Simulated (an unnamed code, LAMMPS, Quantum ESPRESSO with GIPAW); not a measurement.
# Melt-quench, DFT and GIPAW on a model thiophosphate glass

Which local units give which NMR lines? A small periodic model is made and every site computed. The system is a thiophosphate glass of 26 atoms, P4Li8S14.

Report form: the programs' logs are mostly left out.

### Step 1. A classical quench

A glass has no crystal structure to start from, so one is made by melting and cooling. A pair potential does this in seconds, where DFT would need days.

2 P2O5 and 4 Li2O are placed at random in a cube, melted at 2600 K and cooled at 10 K/ps under a pair potential with partial charges, then annealed from 600 K and put through a short minimisation. The parameters are a working set for making starting structures, not a validated force field for this composition.

The input, glass.data:

```
glass

26 atoms
3 atom types

0 6.5108 xlo xhi
0 6.5108 ylo yhi
0 6.5108 zlo zhi

Masses

1 30.974 # P
2 6.940 # Li
3 15.999 # O

Atoms # charge

1 1 3.0000 6.4099 0.5653 6.0229
2 1 3.0000 2.8906 1.5187 0.6249
3 1 3.0000 2.0666 6.4606 3.5188
4 1 3.0000 6.4517 5.6625 1.8169
5 2 0.6000 4.5489 3.7047 5.4635
6 2 0.6000 6.2977 3.1131 5.5516
7 2 0.6000 6.1800 3.8974 2.3333
8 2 0.6000 2.3486 3.7068 1.6998
9 2 0.6000 4.1907 5.6516 6.1680
10 2 0.6000 1.9536 2.2063 4.0830
11 2 0.6000 1.0565 2.2380 0.1261
12 2 0.6000 2.4913 3.2038 6.2096
13 3 -1.2000 3.7052 1.8803 3.6451
14 3 -1.2000 3.8201 4.4199 3.2197
15 3 -1.2000 6.1446 1.1137 1.4585
16 3 -1.2000 1.9498 4.7794 4.3433
17 3 -1.2000 6.1728 5.1188 3.6025
18 3 -1.2000 3.0092 0.6320 5.5483
19 3 -1.2000 1.0589 5.2761 5.7886
20 3 -1.2000 4.9738 0.2727 4.5058
21 3 -1.2000 1.6482 0.2787 1.7537
22 3 -1.2000 4.7281 2.6603 1.5106
23 3 -1.2000 6.3261 1.4128 4.2270
24 3 -1.2000 4.0270 0.4044 2.5109
25 3 -1.2000 5.8842 5.2458 6.4380
26 3 -1.2000 4.6189 4.5732 1.2549
```

The input, in.glass:

```
units metal
atom_style charge
boundary p p p
read_data glass.data
pair_style hybrid/overlay coul/dsf 0.25 8.0 pedone 5.5
pair_coeff * * coul/dsf
pair_coeff 1 1 pedone 0 1 1 20 # P-P
pair_coeff 1 2 pedone 0 1 1 20 # P-Li
pair_coeff 1 3 pedone 0.831326 2.585833 1.80079 1 # P-O
pair_coeff 2 2 pedone 0 1 1 20 # Li-Li
pair_coeff 2 3 pedone 0.001114 3.429506 2.68136 1 # Li-O
pair_coeff 3 3 pedone 0.042395 1.379316 3.618701 22 # O-O
neigh_modify every 1 delay 0 check yes one 4000
minimize 1e-6 1e-6 300 3000
reset_timestep 0
timestep 0.001
velocity all create 2600 117 mom yes rot yes
thermo_style custom step temp pe press vol density
thermo 5000
fix 1 all nvt temp 2600 2600 0.1
run 20000
unfix 1
timestep 0.002
thermo 9583
dump 1 all custom 23000 quench.dump id type xs ys zs
dump_modify 1 sort id
fix 2 all nvt temp 2600 300 0.1
run 115000
unfix 2
undump 1
thermo 2500
fix 3 all npt temp 600 300 0.1 iso 1.0 1.0 1.0
run 15000
unfix 3
fix 4 all box/relax iso 0.0
minimize 1e-10 1e-8 2000 20000
write_dump all custom final.dump id type xs ys zs modify sort id
```

The run is started by

```sh
$ lmp -in in.glass -log none -nocite
```

After the quench: O replaced by S; the volume is scaled by 1.85.

### Step 2. DFT relaxation

NMR parameters follow bond lengths and angles closely, so the start is relaxed by DFT first. The cell keeps its cubic shape and may change its volume. D3 dispersion is added for the weak contacts.

This step: DFT, PBE-D3(BJ), plane-wave PAW, default files, scalar-relativistic, relaxation (unnamed code).

The input, input.yaml:

```yaml
crystal:
  lattice:
    - [8.7946009612, 0.0, 0.0]
    - [0.0, 8.7946009612, 0.0]
    - [0.0, 0.0, 8.7946009612]
  atoms:
    - { symbol: P, position: [0.002642, 0.672148, 0.10847] }
    - { symbol: P, position: [0.903125, 0.180132, 0.750441] }
    - { symbol: P, position: [0.552502, 0.107462, 0.306336] }
    - { symbol: P, position: [0.721668, 0.824948, 0.584988] }
    - { symbol: Li, position: [0.221826, 0.977892, 0.002329] }
    - { symbol: Li, position: [0.495991, 0.409566, 0.730471] }
    - { symbol: Li, position: [0.985534, 0.131482, 0.188428] }
    - { symbol: Li, position: [0.678887, 0.389072, 0.041196] }
[... 14 atom lines left out ...]
    - { symbol: S, position: [0.725025, 0.221283, 0.257264] }
    - { symbol: S, position: [0.426489, 0.226388, 0.424487] }
    - { symbol: S, position: [0.840085, 0.671252, 0.511516] }
    - { symbol: S, position: [0.585425, 0.752992, 0.725865] }
  symmetry: { detect: false }
kpoints:
  mp_grid: { grid: [1, 1, 1] }
scf:
  occupations: { method: fermi_dirac, width: 0.05 }
hamiltonian:
  xc: pbe
  dispersion: d3bj
output:
  forces: true
  stress: true
relax:
  f_tol: 0.04
  max_steps: 150
  escape_saddle: false
  cell: { stress_tol: 0.6, fix: [shape] }
```

The run is started by

```sh
$ dft run input.yaml --threads 4 --pin off --max-ram 8192MiB --backend cpu --events-out ev --progress --plain --runs-dir out
```

Run time: 24 s. Hardware: 4 threads of AMD EPYC 9R45, shared host; peak memory 0.62 GiB; 79 s of CPU time.

Step by step (22 of 39):

| step | energy less that of the first step (eV) | largest force component (eV/Å) | pressure (GPa) | volume (Å³) |
| --- | --- | --- | --- | --- |
| 1 | 0.0000 | 5.4612 | 10.89 | 680.22 |
| 3 | -9.3770 | 0.9961 | 0.28 | 699.93 |
| 5 | -10.9244 | 0.4362 | -0.61 | 676.60 |
| 6 | -11.3041 | 0.3211 | -0.40 | 665.44 |
| 8 | -11.8776 | 0.3282 | -0.19 | 650.64 |
| 10 | -12.4076 | 0.3384 | -0.13 | 639.98 |
| 12 | -12.8369 | 0.2565 | -0.24 | 631.67 |
| 14 | -13.2605 | 0.2623 | -0.19 | 623.02 |
| 15 | -13.3941 | 0.2110 | -0.16 | 619.10 |
| 17 | -13.5330 | 0.1224 | -0.06 | 611.67 |
| 19 | -13.6088 | 0.0794 | -0.02 | 606.94 |
| 21 | -13.6414 | 0.1283 | 0.00 | 601.44 |
| 23 | -13.7021 | 0.1495 | 0.03 | 600.77 |
| 25 | -13.7631 | 0.2712 | 0.03 | 605.31 |
| 26 | -13.7810 | 0.2643 | 0.06 | 605.10 |
| 28 | -13.8366 | 0.1898 | -0.01 | 607.22 |
| 30 | -13.8626 | 0.1483 | 0.02 | 607.43 |
| 32 | -13.8853 | 0.1482 | 0.01 | 602.84 |
| 34 | -13.8993 | 0.0458 | -0.02 | 603.43 |
| 35 | -13.9041 | 0.0661 | -0.07 | 602.11 |
| 37 | -13.9115 | 0.0525 | 0.00 | 598.90 |
| 39* | -13.9109 | 0.0267 | 0.01 | 598.36 |

Relaxation steps marked * repeat the geometry before them on a plane-wave basis chosen anew for their cell, so energy and pressure can jump there. Other such steps can lie between the rows shown.

| cell as run | before | after | change |
| --- | --- | --- | --- |
| a (Å) | 8.795 | 8.427 | -4.2 % |
| b (Å) | 8.795 | 8.427 | -4.2 % |
| c (Å) | 8.795 | 8.427 | -4.2 % |
| volume (Å³/atom) | 26.16 | 23.01 | -12.0 % |

The atoms that moved most (Å, as changes of fractional coordinates times the final cell):

| atom | dx | dy | dz | length |
| --- | --- | --- | --- | --- |
| Li11 | -0.473 | 2.248 | -0.629 | 2.382 |
| Li6 | 1.442 | -0.834 | -1.293 | 2.108 |
| Li9 | 0.621 | 1.193 | -0.238 | 1.366 |
| S26 | -0.824 | 1.018 | 0.301 | 1.344 |
| Li10 | -0.777 | 0.544 | 0.694 | 1.175 |
| S25 | -0.893 | -0.549 | 0.459 | 1.144 |
| S13 | -0.499 | -0.692 | -0.534 | 1.006 |
| S14 | -0.615 | -0.645 | -0.055 | 0.894 |

Final coordinates:

```
P Li S
1.0
     8.42662    0.00000    0.00000
     0.00000    8.42662    0.00000
     0.00000    0.00000    8.42662
P Li S
4 8 14
Cartesian
  0.2504 5.4648 0.7481
  7.7946 1.3592 6.4028
  4.4369 0.8754 2.6614
  5.4848 6.9982 5.0757
  2.0263 7.5058 0.1879
  5.6214 2.6172 4.8629
  8.1984 0.7759 1.3770
  6.4487 3.2866 0.6789
  5.5658 7.9833 8.1853
  -0.4505 5.2343 6.3563
  6.8558 5.8828 2.5963
  1.6540 3.0590 3.5281
  4.7254 7.2233 3.0844
  0.1210 3.7117 1.8294
  0.8656 0.9694 7.6601
  0.6136 6.9620 2.1169
  3.6193 0.7719 0.8270
  -0.1853 2.8484 5.1064
  6.7038 5.6900 0.0680
  1.5760 5.3949 7.6561
  7.4719 7.8473 5.3267
  6.0122 1.7796 7.2633
  6.2626 1.7717 2.6121
  3.4088 1.6652 4.2090
  6.1859 5.1070 4.7689
  4.1092 7.3631 6.4176
```

### Step 3. Field gradients

Quadrupolar couplings follow from the ground-state density, with its shape near the nuclei restored by PAW, so they come from a single point.

This step: DFT, PBE, plane waves, default PAW files, scalar-relativistic, field gradients, on the relaxed atoms.

The input, input.yaml:

```yaml
crystal:
  lattice:
    - [8.42662483, 0.0, 0.0]
    - [0.0, 8.42662483, 0.0]
    - [0.0, 0.0, 8.42662483]
  atoms:
    - { symbol: P, position: [0.02971462, 0.64851587, 0.08878344] }
    - { symbol: P, position: [0.92500035, 0.16130382, 0.75983461] }
[... 18 atom lines left out ...]
    - { symbol: S, position: [0.88670081, 0.93125391, 0.63212406] }
    - { symbol: S, position: [0.71347209, 0.21118732, 0.86194365] }
    - { symbol: S, position: [0.7431908, 0.21025367, 0.30998075] }
    - { symbol: S, position: [0.40452285, 0.19760813, 0.49949217] }
    - { symbol: S, position: [0.73408836, 0.60606078, 0.565933] }
    - { symbol: S, position: [0.48765014, 0.87378584, 0.76158629] }
  symmetry: { detect: false }
kpoints:
  mp_grid: { grid: [2, 2, 2] }
scf:
  occupations: { method: fixed }
hamiltonian:
  xc: pbe
  pseudopotentials: { kind: paw, frozen_core: stored }
output:
  forces: true
  stress: true
  efg: { quadrupole_moments_barn: { Li: -0.0401, S: -0.0694 } }
```

The run is started by

```sh
$ dft run input.yaml --threads 2 --pin off --max-ram 5120MiB --backend cpu --events-out ev --progress --plain --runs-dir out
```

Wall time 17 s (2 threads of Intel Xeon at 2.30GHz, shared host); peak memory 1.1 GiB.

The largest coupling is 32.4 MHz, on S21 (bridging P-S-P).

### Step 4. The SCF step for GIPAW

gipaw.x reads the ground state of pw.x, so the SCF is repeated there with files that carry the core reconstruction and a tight threshold. One k-point at (¼, ¼, ¼) stands for the zone, which converges faster than Γ at the same cost.

A patched development version of Quantum ESPRESSO. The PAW files were made with ld1.x from the pslibrary 1.0.0 recipes, with GIPAW reconstruction switched on.

The input, scf.in:

```
&control
  calculation = 'scf'
  prefix = 'x'
  outdir = './tmp/'
  pseudo_dir = './'
/
&system
  ibrav = 0
  nat = 26
  ntyp = 3
  ecutwfc = 50
  ecutrho = 330
  nbnd = 64
  nosym = .true.
/
&electrons
  conv_thr = 1.0d-09
  mixing_beta = 0.7
  electron_maxstep = 100
/
ATOMIC_SPECIES
  P 30.974 P.pbe-n-kjpaw_psl.1.0.0-gipaw.UPF
  Li 6.940 Li.pbe-sl-kjpaw_psl.1.0.0-gipaw.UPF
  S 32.060 S.pbe-n-kjpaw_psl.1.0.0-gipaw.UPF
CELL_PARAMETERS angstrom
  8.42662483 0.00000000 -0.00000000
  0.00000000 8.42662483 0.00000000
  -0.00000000 0.00000000 8.42662483
ATOMIC_POSITIONS crystal
  P 0.02971462 0.64851587 0.08878344
  P 0.92500035 0.16130382 0.75983461
  P 0.52653425 0.10388264 0.31583669
  P 0.65089114 0.83049092 0.60234070
  Li 0.24046685 0.89071988 0.02230038
  Li 0.66710501 0.31059275 0.57708187
  Li 0.97291745 0.09208083 0.16340965
  Li 0.76527110 0.39002541 0.08056987
[... 14 atom lines left out ...]
  S 0.74319080 0.21025367 0.30998075
  S 0.40452285 0.19760813 0.49949217
  S 0.73408836 0.60606078 0.56593300
  S 0.48765014 0.87378584 0.76158629
K_POINTS crystal
  1
  0.25 0.25 0.25 1
```

The run is started by

```sh
$ mpirun -np 4 pw.x -in scf.in > scf.out
```

### Step 5. GIPAW: job nmr

Linear response to a magnetic field of long wavelength gives the induced current, and from it the shielding tensor of every atom at once.

The input, nmr.in:

```
&inputgipaw
  job = 'nmr'
  prefix = 'x'
  tmp_dir = './tmp/'
  restart_mode = 'from_scratch'
  verbosity = 'low'
  q_gipaw = 0.01
  spline_ps = .true.
  conv_threshold = 1.0d-12
  use_nmr_macroscopic_shape = .true.
  pawproj(1) = .true.
  pawproj(2) = .true.
  pawproj(3) = .true.
/
```

The run is started by

```sh
$ mpirun -np 4 gipaw.x -in nmr.in > nmr.out
```

This build of gipaw.x prints that it isn't audited and that its numbers are no references by themselves.

The f-sum rule, a check on cutoff and mesh, is missed by at most 0.40 electrons on its diagonal, or 0.02 an atom. Its off-diagonal terms don't vanish on a single k-point.

A miss over 0.008 electrons an atom is taken as too large, so these shieldings are not used. Thin k sampling, cutoff and PAW data all enter the sum rule, and none was varied here.

### Step 6. Sites, surroundings and quadrupolar couplings

The field gradients don't hang on that run, so they can still be read by class. Neighbours count within bond cut-offs, each next neighbour once. C_Q is for 7Li and 33S.

| atom | surroundings | further | mean bond (Å) | bridge angle (°) | C_Q (MHz) | η_Q |
| --- | --- | --- | --- | --- | --- | --- |
| P1 | Q0 | - | 2.060 | - | - | - |
| P2 | Q1 | next 1 P | 2.071 | 122 | - | - |
| P3 | Q1 | next 1 P | 2.051 | 109 | - | - |
| P4 | Q2 | next 2 P | 2.079 | 116 | - | - |
| Li5 | Li[5] | - | 2.534 | - | 0.149 | 0.11 |
| Li6 | Li[5] | - | 2.551 | - | -0.133 | 0.35 |
| Li7 | Li[4] | - | 2.603 | - | -0.248 | 0.39 |
| Li8 | Li[4] | - | 2.452 | - | -0.155 | 0.10 |
| Li9 | Li[4] | - | 2.483 | - | 0.095 | 0.27 |
| Li10 | Li[5] | - | 2.580 | - | 0.181 | 0.59 |
| Li11 | Li[5] | - | 2.569 | - | 0.107 | 0.76 |
| Li12 | Li[3] | - | 2.385 | - | -0.245 | 0.79 |
| S13 | bridging P-S-P | near 1 Li | 2.142 | 109 | 32.1 | 0.57 |
| S14 | non-bridging P-S | near 4 Li | 2.064 | - | -30.9 | 0.08 |
| S15 | non-bridging P-S | near 2 Li | 1.994 | - | -31.6 | 0.16 |
| S16 | non-bridging P-S | near 3 Li | 2.061 | - | -31.3 | 0.14 |
| S17 | non-bridging P-S | near 2 Li | 2.011 | - | -30.5 | 0.18 |
| S18 | non-bridging P-S | near 3 Li | 2.024 | - | -31.4 | 0.12 |
| S19 | non-bridging P-S | near 4 Li | 2.099 | - | -29.9 | 0.05 |
| S20 | non-bridging P-S | near 2 Li | 2.017 | - | -32.0 | 0.13 |
| S21 | bridging P-S-P | near 1 Li | 2.208 | 122 | 32.4 | 0.83 |
| S22 | non-bridging P-S | near 3 Li | 2.023 | - | -30.4 | 0.07 |
| S23 | non-bridging P-S | near 3 Li | 2.034 | - | -30.8 | 0.06 |
| S24 | non-bridging P-S | near 2 Li | 2.019 | - | -32.4 | 0.12 |
| S25 | non-bridging P-S | near 3 Li | 2.040 | - | -31.3 | 0.07 |
| S26 | non-bridging P-S | near 2 Li | 1.956 | - | -31.9 | 0.04 |

### Step 7. What came out

| Item | Value |
| --- | --- |
| non-bridging anions per network cation | 3.00 |
| 7Li, Li with 4 neighbours | 3 atoms, mean P_Q 0.17 MHz |
| 7Li, Li with 3 neighbours | 1 atom, mean P_Q 0.27 MHz |
| 7Li, Li with 5 neighbours | 4 atoms, mean P_Q 0.15 MHz |
| 33S, bridging P-S-P | 2 atoms, mean P_Q 34.85 MHz |
| 33S, non-bridging P-S | 12 atoms, mean P_Q 31.27 MHz |

**Reading.** The shieldings were not obtained, since the f-sum rule is missed by 0.40 electrons; the structure and its quadrupolar couplings stand. The cell shrank by 12.0 % in volume. A cell this small, quenched at 10 K/ps, samples local units but gives no reliable shares of them. Strain and the lack of motion tend to raise the couplings of tetrahedral and modifier sites above measured ones. The network was inherited from an oxide model and only relaxed after the swap, so homopolar bonds and edge-sharing tetrahedra are likely too rare.

[Logs are printed without paths, hosts, clocks, repeated set-up lines and the standing remarks that a program may print on its own settings, such as how far it seeks lower states.]

[Hosts, paths, dates, database ids (printed as entryN), source tags and the programs' standing remarks are cut or masked in the printed files.]

[Where a shifted k mesh is named, it is that of the shielding runs; field gradients and relaxations by the unnamed code can have run on the unshifted mesh.]

[This study's Quantum ESPRESSO runs used a patched development version (8.0dev).]
